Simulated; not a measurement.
# Calculated records

## Amorphous Si (234 atoms): from LDA to hybrid functionals

The cell holds 234 atoms: 234 Si. Cell: a = 16.902 Å, b = 16.902 Å, c = 16.902 Å, α = 90.0°, β = 90.0°, γ = 90.0°. 234 atoms (234 Si) placed at random at 2.26 g/cm^3, melted at 2500 K for 10 ps at fixed volume with the Stillinger-Weber potential (Stillinger and Weber, Phys. Rev. B 31, 5262 (1985)). Quenched from 2100 K to 100 K at 200 K/ps and fixed volume, held 5 ps, then minimised at fixed cell.

- method: Kohn-Sham DFT, PBE, PAW (set soft_2), plane waves (and 4 further levels or steps)
- program: unnamed code
- settings of one run: cutoff 420 eV, 1×1×1 k-mesh, Gaussian occupations, smearing width 0.05 eV, threads 8, repeats 1×1×1, PAW set soft 2
- cost: 5 runs, 21 min in all on 8 threads of Arm Neoverse V2, shared host (the runs of this entry)
- notes: One k-point samples the zone, so gaps and level spacings can miss the band edges. Only the Γ point is sampled, in a cell whose shortest periodic width is 17 Å, which is coarse for a cell with partly filled levels.
- free energy per atom: -635.4584 eV/atom
- pressure: -4.398 GPa
- r.m.s. force component: 0.2552 eV/Å
- wall time of the 5 DFT runs: 21 min

Changes of model move the forces as follows: functional PBEsol (6.3 %), functional LDA (10 %), functional r2SCAN (500 eV) (28 %) and functional HSE06, support functions (34 %). 7 levels are partly filled, by over 2 % (at Γ alone): at this level the cell shows no clear gap. Levels of broken or missing bonds inside a gap of the host would look the same.

[Hosts, paths, dates, database ids (printed as entryN), source tags and the programs' standing remarks are cut or masked in the printed files.]
